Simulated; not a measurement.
# 1T-PbCl2 bilayer (AA) in a perpendicular field, part 2 of 2

What dipole does a perpendicular field induce in the 1T-PbCl2 bilayer (AA), and does the gap follow? A positive field points along +c.

Plane-wave DFT, PBE-D3(BJ), built-in PAW.

So far, gap on the k-mesh (eV): step 2 (relaxing the slab) 2.93.

**3. Single point, field 0, start network**

A sawtooth potential applies the field, turning back in the middle of the vacuum. With the dipole correction the typed value is the field outside the slab. The induced dipole is small, so the SCF threshold is tight.

The cell differs from the one that the last finished run ended in (c 48.789 → 26.754 Å).

Contents of input.yaml:

```yaml
crystal:
  lattice:
    - [4.3410884479, 0.0, 0.0]
    - [-2.1705442239, 3.7594928759, 0.0]
    - [0.0, 0.0, 26.7539950025]
  atoms:
    - { symbol: Cl, position: [0.6666666667, 0.3333333333, 0.3363983584] }
    - { symbol: Pb, position: [0.0, 0.0, 0.3928285162] }
    - { symbol: Cl, position: [0.3333333333, 0.6666666667, 0.4488653872] }
    - { symbol: Cl, position: [0.6666666667, 0.3333333333, 0.5511346128] }
    - { symbol: Pb, position: [0.0, 0.0, 0.6071714838] }
    - { symbol: Cl, position: [0.3333333333, 0.6666666667, 0.6636016416] }
kpoints:
  mp_grid: { grid: [18, 18, 1] }
  band_path:
    path: [[0, 0, 0], [0.5, 0, 0], [0.33333333, 0.33333333, 0], [0, 0, 0]]
    npoints: 16
hamiltonian:
  xc: pbe
  dispersion: d3bj
scf:
  occupations: { method: fermi_dirac, width: 0.02585 }
  convergence: { dr2_threshold: 1.0e-10 }
efield:
  axis: 3
  dipole_correction: true
  ramp_position: 0.97
  ramp_width: 0.06
  amplitude: 0
output:
  dos: { projected: true, e_range: [-6, 5] }
  write_potential: true
  write_density: true
  volumetric_format: npy
  elf: true
```

Launch:

```sh
> dft run input.yaml --threads 2 --pin off --max-ram 3072MiB --backend cpu --events-out ev --progress --plain --runs-dir out
```

Numbers of over 12 decimals in the logs are rounded to 6 here.

The program printed:

```text
[...]
Crystal: 6 atoms, lattice volume = 436.633 Å³
Basis set: ecut = 420 eV, 8603 PW (Γ)
Bands: 34, of which v1, the nominal top of the filled ones, is band 28 counted from 1 (27 counted from 0)
Symmetry: 6 space group operations
k-points: 37 of 324 (time reversal used)
[...]
SCF iter   1: F=—  HF=-28138.722373 eV  |F-HF|=—  |Δ(HF+E_count)|=         —  Δρ=7.31e-4  dr2=9.17e-3  ethr=1.77e-3  p=0.000 e·Å  D=2.26e-15 V/Å  ΔV_dip=-0.00 eV  dr2_dipole=1.25e-9  V_vac-E_F(+/−)=5.84/5.84 eV  ⟨swp⟩=11.2  Hψ=7040  notcnv=0
efield: sawtooth ramp at fractional position 0.9700 (set: `efield.ramp_position`, or a place that a band, a saddle search or an elastic batch's reference lends), width 0.0600; the density the first Hamiltonian is built on has a dipole p = 0.000 e·Å; the dipole correction subtracts the counter field D = 2.26e-15 V/Å, which shifts the + side's vacuum level by -0.00 eV against the − side's; the planar-averaged density in the ramp window peaks in size at 2.6e-6 e/Å³
[...]
SCF iter   2: F=—  HF=-28138.722388 eV  |F-HF|=—  |Δ(HF+E_count)|=   1.52e-5  Δρ=4.49e-4  dr2=2.96e-3  ethr=1.64e-5  p=0.000 e·Å  D=8.66e-6 V/Å  ΔV_dip=-0.00 eV  dr2_dipole=2.55e-9  V_vac-E_F(+/−)=5.75/5.75 eV  ⟨swp⟩=2.5  Hψ=2770  notcnv=0  defer=66
[...]
SCF iter  10: F=-28138.722350 eV  HF=-28138.722350 eV  |F-HF|=3.27e-11  |Δ(HF+E_count)|=  7.28e-12  Δρ=3.63e-8  dr2=1.35e-11  ethr=1.00e-12  p=0.000 e·Å  D=2.44e-7 V/Å  ΔV_dip=-0.00 eV  dr2_dipole=3.09e-12  V_vac-E_F(+/−)=5.75/5.75 eV  ⟨swp⟩=7.1  Hψ=3368  notcnv=0
SCF 1 converged in 10 iterations: F = -28138.722350 eV  dr2 = 1.35e-11
[...]
NSCF: frozen V_eff on 49 k-points
efield: sawtooth ramp at fractional position 0.9700 (kept from the solve that this one continues, or follows in the run), width 0.0600; the density the first Hamiltonian is built on has a dipole p = 0.000 e·Å; the dipole correction subtracts the counter field D = 2.44e-7 V/Å, which shifts the + side's vacuum level by -0.00 eV against the − side's; the planar-averaged density in the ramp window peaks in size at 1.9e-7 e/Å³
[...]
SCF converged after 10 iterations
Free energy (F): -28138.722350 eV
[...]
Internal energy: -28138.722350 eV  (E = F + TS)
E sigma→0 (E₀):  -28138.722350 eV
Fermi energy:    -1.368805 eV
Dipole field:    D = -0.000001 V/Å  (p = -0.000003 e·Å, saw-weighted, corrected)
Work function:   Φ+ = 5.7528 eV   Φ− = 5.7528 eV
Levels:          The Fermi level and band energies are counted from a zero that moves with the ramp; work functions are not
[...]
--- Band table (eV; the first three rows and the last of 37) ---
  k-point 0: bands = [... 24 lower, -4.1682, -3.9091, -3.6903, -3.2296, 0.0713, 0.2317, 1.8591, 1.8591, ... 2 higher]
  k-point 1: bands = [... 24 lower, -4.1467, -3.8915, -3.6148, -3.2277, 0.1447, 0.2992, 1.8318, 1.8855, ... 2 higher]
  k-point 2: bands = [... 24 lower, -4.1085, -3.8556, -3.4497, -3.2248, 0.3381, 0.4837, 1.7114, 1.8045, ... 2 higher]
  k-point 36: bands = [... 24 lower, -3.8950, -3.8949, -3.0695, -2.8538, 2.0609, 2.0609, 2.2696, 2.2696, ... 2 higher]
```

Run time: 93 s. Hardware: 2 threads of Arm Neoverse N1, shared host; peak memory 0.94 GiB; 3.1 min of CPU time.

In the SCF lines HF is the Harris–Foulkes energy and dr2 the Hartree energy of the density residual, in eV; the loop may stop once dr2 is under the threshold and the program's other checks hold. Hψ counts applications of the Hamiltonian.

This step gave:

| Property | Result |
| --- | --- |
| dipole along the normal | -3.27e-6 e·Å |
| gap along the path | 2.925 eV |
| smallest direct gap along the path | 3.301 eV |
| ionisation energy, upper face | 7.238 eV |
| electron affinity, upper face | 4.313 eV |
| gap, the smaller of path and mesh | 2.925 eV |

Running mean over a fixed 2.5 Å (it still follows the layers) of the planar mean; the ramp of the sawtooth is left out. The electron's electrostatic potential energy less the Fermi level by z:

| z (Å) | electron's electrostatic potential energy less the Fermi level (eV) |
| --- | --- |
| 4 | 5.75 |
| 5 | 5.75 |
| 6 | 5.74 |
| 7 | 5.45 |
| 8 | 2.72 |
| 9 | -1.07 |
| 10 | -4.39 |
| 11 | -4.45 |
| 12 | -1.20 |
| 13 | 1.95 |
| 14 | 1.50 |
| 15 | -2.30 |
| 16 | -4.47 |
| 17 | -4.02 |
| 18 | 0.0237 |
| 19 | 3.59 |
| 20 | 5.62 |
| 21 | 5.75 |
| 22 | 5.75 |
| 23 | 5.75 |

The density of states has structure finer than the step of the table below, so its rows give means over 0.25 eV, whole bins alone (the curve runs from -6 to 3.02 eV). Peaks (eV: height): -3.460: 15.7, -2.830: 42.5, -2.660: 18.8, -1.860: 18.6, -1.700: 32.0, 2.490: 7.43.

Table of density of states by energy, zero at the Fermi level of the run, which the smearing sets inside the gap; means over each step:

energy (eV), density of states (states/eV a cell) and a bar:
```
    -4.75        0.0 
    -4.50        3.2 #####
    -4.25        6.8 ###########
    -4.00        7.8 #############
    -3.75        8.4 ##############
    -3.50        9.5 ################
    -3.25        8.5 ##############
    -3.00        7.5 ############
    -2.75       18.2 ##############################
    -2.50        9.3 ###############
    -2.25        0.3 
    -2.00        2.9 #####
    -1.75       12.8 #####################
    -1.50        1.2 ##
    -1.25        0.0 
    -1.00        0.0 
    -0.75        0.0 
    -0.50        0.0 
    -0.25        0.0 
     0.00        0.0 
     0.25        0.0 
     0.50        0.0 
     0.75        0.0 
     1.00        0.0 
     1.25        0.0 
     1.50        0.2 
     1.75        0.8 #
     2.00        1.1 ##
     2.25        2.7 ####
     2.50        5.0 ########
     2.75        2.9 #####
```

Projected DOS per atom over height of the atomic layer and energy from the Fermi level. Layers: Cl Pb Cl Cl Pb Cl from below.

Ten even steps from '_' (0.00 states/eV) to '@' (3.47 states/eV), each cell a mean:
```
__--____--__
__==____==__
__..____..__
____________
____________
____________
____________
____________
____________
____________
____________
==::++++::==
____________
**__####__**
@@__****__@@
++..****..++
==..++++..==
--::====::--
____....____
____________
____________
____________
```
Columns: height of the atomic layer (Å) from 9 to 17.8 (not evenly spaced); rows upwards: energy from the Fermi level (eV) from -5.96 to 2.95.

Electronic bands along the path, in eV, zero at the Fermi level of the run, which the smearing sets inside the gap:

| point | band 25 | band 26 | band 27 | band 28 | band 29 | band 30 | band 31 | band 32 |
| --- | --- | --- | --- | --- | --- | --- | --- | --- |
| Γ | -2.80 | -2.54 | -2.32 | -1.86 | 1.44 | 1.60 | 3.23 | 3.23 |
| halfway | -2.68 | -2.47 | -1.92 | -1.72 | 2.18 | 2.37 | 3.14 | 3.34 |
| M | -2.67 | -2.67 | -1.87 | -1.84 | 2.39 | 2.42 | 3.93 | 3.98 |
| halfway | -2.63 | -2.52 | -1.74 | -1.66 | 2.80 | 2.87 | 3.77 | 3.86 |
| K | -2.53 | -2.53 | -1.70 | -1.49 | 3.43 | 3.43 | 3.64 | 3.64 |
| halfway | -2.63 | -2.45 | -1.78 | -1.72 | 2.56 | 2.74 | 2.87 | 3.16 |
| Γ | -2.80 | -2.54 | -2.32 | -1.86 | 1.44 | 1.60 | 3.23 | 3.23 |

ELF in the ca plane at fractional y = 0.000, with atoms of Pb within 0.2 Å of it. It is the smooth field of the valence electrons, not physical close to the nuclei.

Ten even steps from '0' (0.00) to '9' (0.70), each cell a mean:
```
00000000000000000000246301463100000025620155
00000000000000000000125655642000000013554554
00000000000000000112112455321210001211345432
00000000000000001356642111125651003664212113
00000000000000012579985100269972015898410137
00000000000000013589996200379972015998510148
00000000000000002468863111247862004786311125
00000000000000001234322233223431002432223322
00000000000000000001124566531100000012456642
00000000000000000000136422553000000014642355
00000000000000000000256200364100000035510046
```
Columns run along c (16.0 Å, from fractional 0.07 to 0.66 of the cell), rows up along a (4.3 Å). Atoms in or near the plane, at fractional coordinates: Pb at (0.39, 0.00), Pb at (0.61, 0.00).

Valence density in the ca plane at fractional y = 0.000, with atoms of Pb within 0.2 Å of it. It is the smooth field of the valence electrons, not physical close to the nuclei.

Ten steps, logarithmic in the rise over the least value, from '0' (0.00 × 1e0 e/Å³) to '9' (8.93 × 1e0 e/Å³), each cell a mean:
```
00000000000000000000125899742000000013689864
00000000000000000000124676531000000012467652
00000000000000000000112333321100000011233321
00000000000000000001111111111110000111111111
00000000000000000011221111112211001222111112
00000000000000000012221101122211001222110112
00000000000000000011221111112110001122111111
00000000000000000001111222211100000111122221
00000000000000000000113455421000000012345532
00000000000000000000124788631000000012578763
00000000000000000000126899742000000013689974
```
Columns run along c (16.0 Å, from fractional 0.07 to 0.66 of the cell), rows up along a (4.3 Å). Atoms in or near the plane, at fractional coordinates: Pb at (0.39, 0.00), Pb at (0.61, 0.00).

Electrostatic potential energy in the ca plane at fractional y = 0.000, with atoms of Pb within 0.2 Å of it. With pseudopotentials it is smooth inside the atoms' cores, unlike the true potential.

Ten even steps from '0' (-41 eV) to '9' (4 eV), each cell a mean:
```
99999999999999999999872011048999999986101005
99999999999999999999985100278999999998500037
99999999999999999999998766789999999998865678
99999999999999999999999888899999999999988899
99999999999999999999999999999999999999999999
99999999999999999999999999999999999999999999
99999999999999999999999999999999999999999999
99999999999999999999998878889999999999887889
99999999999999999999987422588999999998732368
99999999999999999999983000058999999987200016
99999999999999999999871032038999999986003105
```
Columns run along c (16.0 Å, from fractional 0.07 to 0.66 of the cell; values clipped at the 3rd and 97th percentile), rows up along a (4.3 Å). Atoms in or near the plane, at fractional coordinates: Pb at (0.39, 0.00), Pb at (0.61, 0.00).

The gap is 2.93 eV, with the valence edge 7.24 eV and the conduction edge 4.31 eV under the upper vacuum level. Spin-orbit coupling, left out in this run, matters for the bands of elements this heavy.

**4. Single point, field 0.1 V/Å**

Edit input.yaml of step 3 so:

```diff
@@ -26,7 +26,6 @@
   dipole_correction: true
-  ramp_position: 0.97
-  ramp_width: 0.06
-  amplitude: 0
+  ramp_position: 0.9522
+  ramp_width: 0.0957
+  amplitude: 0.1
 output:
-  dos: { projected: true, e_range: [-6, 5] }
   write_potential: true
@@ -34,2 +33 @@
   volumetric_format: npy
-  elf: true
```

The program printed:

```text
[...]
Crystal: 6 atoms, lattice volume = 436.633 Å³
Basis set: ecut = 420 eV, 8603 PW (Γ)
Bands: 34, of which v1, the nominal top of the filled ones, is band 28 counted from 1 (27 counted from 0)
Symmetry: 6 space group operations
k-points: 37 of 324 (time reversal used)
[...]
k-point 0: bands = [... 24 lower, -4.1024, -3.9353, -3.6659, -3.2189, 0.0297, 0.2723, 1.8060, 1.8060, ... 2 higher]
  k-point 1: bands = [... 24 lower, -4.0835, -3.9016, -3.6047, -3.2141, 0.1022, 0.3408, 1.7651, 1.8330, ... 2 higher]
  k-point 2: bands = [... 24 lower, -4.0500, -3.8480, -3.4654, -3.1992, 0.2940, 0.5266, 1.6550, 1.8600, ... 2 higher]
  k-point 36: bands = [... 24 lower, -3.8854, -3.8589, -3.1026, -2.8210, 2.0215, 2.0315, 2.2444, 2.2970, ... 2 higher]
[key lines of the parts left out:]
SCF converged after 12 iterations
Free energy (F): -28138.725927 eV
Fermi energy:    -1.371515 eV
Dipole field:    D = 0.029648 V/Å  (p = 0.071540 e·Å, saw-weighted, corrected)
```

Run time: 97 s. Hardware: 2 threads; peak memory 0.93 GiB.

The dipole is 0.0715 e·Å, and the gap 2.851 eV.

**5. Single point, field -0.1 V/Å**

Edit input.yaml of step 4 so:

```diff
@@ -28,3 +28,3 @@
   ramp_width: 0.0957
-  amplitude: 0.1
+  amplitude: -0.1
 output:
```

The program printed:

```text
[...]
Crystal: 6 atoms, lattice volume = 436.633 Å³
Basis set: ecut = 420 eV, 8603 PW (Γ)
Bands: 34, of which v1, the nominal top of the filled ones, is band 28 counted from 1 (27 counted from 0)
Symmetry: 6 space group operations
k-points: 37 of 324 (time reversal used)
[...]
k-point 0: bands = [... 24 lower, -4.1022, -3.9351, -3.6657, -3.2188, 0.0299, 0.2725, 1.8062, 1.8062, ... 2 higher]
  k-point 1: bands = [... 24 lower, -4.0833, -3.9014, -3.6045, -3.2139, 0.1023, 0.3410, 1.7653, 1.8332, ... 2 higher]
  k-point 2: bands = [... 24 lower, -4.0498, -3.8478, -3.4652, -3.1990, 0.2942, 0.5268, 1.6551, 1.8602, ... 2 higher]
  k-point 36: bands = [... 24 lower, -3.8852, -3.8588, -3.1024, -2.8209, 2.0217, 2.0317, 2.2445, 2.2972, ... 2 higher]
[key lines of the parts left out:]
SCF converged after 12 iterations
Free energy (F): -28138.725927 eV
Fermi energy:    -1.371327 eV
Dipole field:    D = -0.029648 V/Å  (p = -0.071540 e·Å, saw-weighted, corrected)
```

Run time: 96 s. Hardware: 2 threads; peak memory 0.91 GiB; 3.2 min of CPU time.

The dipole is -0.0715 e·Å, and the gap 2.851 eV.

**6. Atoms held, field 0.2 V/Å**

Edit input.yaml of step 5 so:

```diff
@@ -28,3 +28,3 @@
   ramp_width: 0.0957
-  amplitude: -0.1
+  amplitude: 0.2
 output:
```

The program printed:

```text
[...]
Crystal: 6 atoms, lattice volume = 436.633 Å³
Basis set: ecut = 420 eV, 8603 PW (Γ)
Bands: 34, of which v1, the nominal top of the filled ones, is band 28 counted from 1 (27 counted from 0)
Symmetry: 6 space group operations
k-points: 37 of 324 (time reversal used)
[...]
k-point 0: bands = [... 24 lower, -4.0044, -3.9927, -3.6133, -3.1875, -0.0490, 0.3486, 1.7211, 1.7211, ... 2 higher]
  k-point 1: bands = [... 24 lower, -3.9883, -3.9259, -3.5776, -3.1755, 0.0226, 0.4178, 1.6755, 1.7484, ... 2 higher]
  k-point 2: bands = [... 24 lower, -3.9590, -3.8317, -3.4933, -3.1384, 0.2133, 0.6042, 1.5677, 1.8254, ... 2 higher]
  k-point 36: bands = [... 24 lower, -3.8418, -3.7904, -3.1727, -2.7516, 1.9480, 1.9605, 2.1641, 2.3647, ... 2 higher]
[key lines of the parts left out:]
SCF converged after 12 iterations
Free energy (F): -28138.736659 eV
Fermi energy:    -1.374389 eV
Dipole field:    D = 0.059303 V/Å  (p = 0.143099 e·Å, saw-weighted, corrected)
```

The job ended after 97 s (2 threads; peak memory 0.92 GiB; 3.2 min of CPU time).

The dipole is 0.143 e·Å, and the gap 2.703 eV.

**7. Single point, field 0.3 V/Å**

Edit input.yaml of step 6 so:

```diff
@@ -26,5 +26,5 @@
   dipole_correction: true
-  ramp_position: 0.9522
-  ramp_width: 0.0957
-  amplitude: 0.2
+  ramp_position: 0.9495
+  ramp_width: 0.1011
+  amplitude: 0.3
 output:
```

The program printed:

```text
[...]
Crystal: 6 atoms, lattice volume = 436.633 Å³
Basis set: ecut = 420 eV, 8603 PW (Γ)
Bands: 34, of which v1, the nominal top of the filled ones, is band 28 counted from 1 (27 counted from 0)
Symmetry: 6 space group operations
k-points: 37 of 324 (time reversal used)
[...]
k-point 0: bands = [... 24 lower, -3.9010, -3.9010, -3.5542, -3.1373, -0.1365, 0.4321, 1.6317, 1.6317, ... 2 higher]
  k-point 1: bands = [... 24 lower, -3.9194, -3.8877, -3.5390, -3.1171, -0.0653, 0.5015, 1.5837, 1.6592, ... 2 higher]
  k-point 2: bands = [... 24 lower, -3.8625, -3.8189, -3.5075, -3.0614, 0.1249, 0.6876, 1.4764, 1.7365, ... 2 higher]
  k-point 36: bands = [... 24 lower, -3.7812, -3.7061, -3.2542, -2.6708, 1.8640, 1.8765, 2.0765, 2.4439, ... 2 higher]
[key lines of the parts left out:]
SCF converged after 12 iterations
Free energy (F): -28138.754548 eV
Fermi energy:    -1.376809 eV
Dipole field:    D = 0.088975 V/Å  (p = 0.214695 e·Å, saw-weighted, corrected)
```

The job ended after 97 s (2 threads; peak memory 0.92 GiB).

The dipole is 0.215 e·Å, and the gap 2.534 eV.

**8. Response, atoms held**

This step: plane-wave DFT, PBE-D3(BJ), built-in PAW; response to a field along the normal, atoms held.

The dipoles give the slope, and the difference of two potentials shows where the field is screened.

Numbers from this step:

| Quantity | Value |
| --- | --- |
| equivalent conductor thickness p/(ε₀AE) | 7.932 Å |
| distance between the outer atoms | 8.754 Å |

The dipole of the cell by applied field:

| applied field (V/Å) | dipole of the cell (e·Å) |
| --- | --- |
| -0.100 | -0.0715 |
| 0.000 | -3.3e-6 |
| 0.100 | 0.0715 |
| 0.200 | 0.143 |
| 0.300 | 0.215 |

Local field over the applied field, running mean. From the potentials at -0.1 and 0.1 V/Å; running mean over 2.8 Å. Table of local field over applied field by z:

| z (Å) | local field over applied field |
| --- | --- |
| 5 | 0.998 |
| 6 | 0.983 |
| 7 | 0.875 |
| 8 | 0.623 |
| 9 | 0.344 |
| 10 | 0.182 |
| 11 | 0.183 |
| 12 | 0.324 |
| 13 | 0.458 |
| 14 | 0.438 |
| 15 | 0.280 |
| 16 | 0.169 |
| 17 | 0.206 |
| 18 | 0.406 |
| 19 | 0.693 |
| 20 | 0.917 |
| 21 | 0.990 |
| 22 | 0.999 |

The induced electron density oscillates, so the rows of the table below give means over windows of 2.68 Å about each position, cut where the curve ends. Its maxima inside the range that stand out by 2 % of the span (Å: e/Å³ per V/Å): 8.2: 0.00307, 10.9: 2.9e-4, 14.0: 0.00236, 16.6: 3.3e-4. Its minima: 10.1: -3.3e-4, 12.8: -0.00236, 15.9: -2.9e-4, 18.6: -0.00307.

Electrons, planar mean, per unit field. The induced electron density by z; means over each step:

| z (Å) | induced electron density (e/Å³ per V/Å) |
| --- | --- |
| 5.35 | 4.5e-5 |
| 8.03 | 0.00165 |
| 10.71 | -1.8e-4 |
| 13.39 | 1.5e-5 |
| 16.07 | 1.5e-4 |
| 18.75 | -0.00164 |
| 21.43 | -4.3e-5 |

The smaller of the gaps on the path and on the k-mesh, counted as 0 under 0.03 eV. The gap by applied field:

| applied field (V/Å) | gap (eV) |
| --- | --- |
| -0.100 | 2.85 |
| 0.000 | 2.93 |
| 0.100 | 2.85 |
| 0.200 | 2.70 |
| 0.300 | 2.53 |

By hand: between -0.1 and 0.1 V/Å the dipole changes by 0.1431 e·Å, a slope of 0.7154 e·Å²/V. A perfect conductor of thickness t has p = ε₀AEt, so t = 180.95 × 0.7154 / 16.320 = 7.93 Å (e/ε₀ = 180.95 V·Å, A in Å²).

The induced dipole is that of a conductor 7.93 Å thick.

**9. Results**

```json
{
  "gap without field": "2.93 eV",
  "ionisation energy, upper face": "7.24 eV",
  "electron affinity, upper face": "4.31 eV",
  "equivalent conductor thickness, atoms held": "7.93 Å"
}
```

In words: The induced dipole equals that of a perfect conductor 7.93 Å thick, while the outer atoms lie 8.75 Å apart; an out-of-plane ε follows only once a thickness t is chosen, by 1 − 1/ε = 7.93 Å / t. The gap goes from 2.93 eV to 2.53 eV at 0.3 V/Å. In a field the lowest empty level of a wide-gap layer can be a state in the vacuum, whose place depends on the cell. With the field reversed the gap is 2.85 eV at -0.1 V/Å. Semilocal functionals give gaps that are too small, and excitons are not included. Spin-orbit coupling is left out, which matters for the bands of elements this heavy.

[Logs are printed without paths, hosts, clocks, repeated set-up lines and the standing remarks that a program may print on its own settings, such as how far it seeks lower states.]

[Hosts, paths, dates, database ids (printed as entryN), source tags and the programs' standing remarks are cut or masked in the printed files.]

[Maps of the electrostatic potential energy from the program leave out the sawtooth potential of an applied field or a dipole correction, so their vacuum need not be flat; planar profiles and work functions include it.]
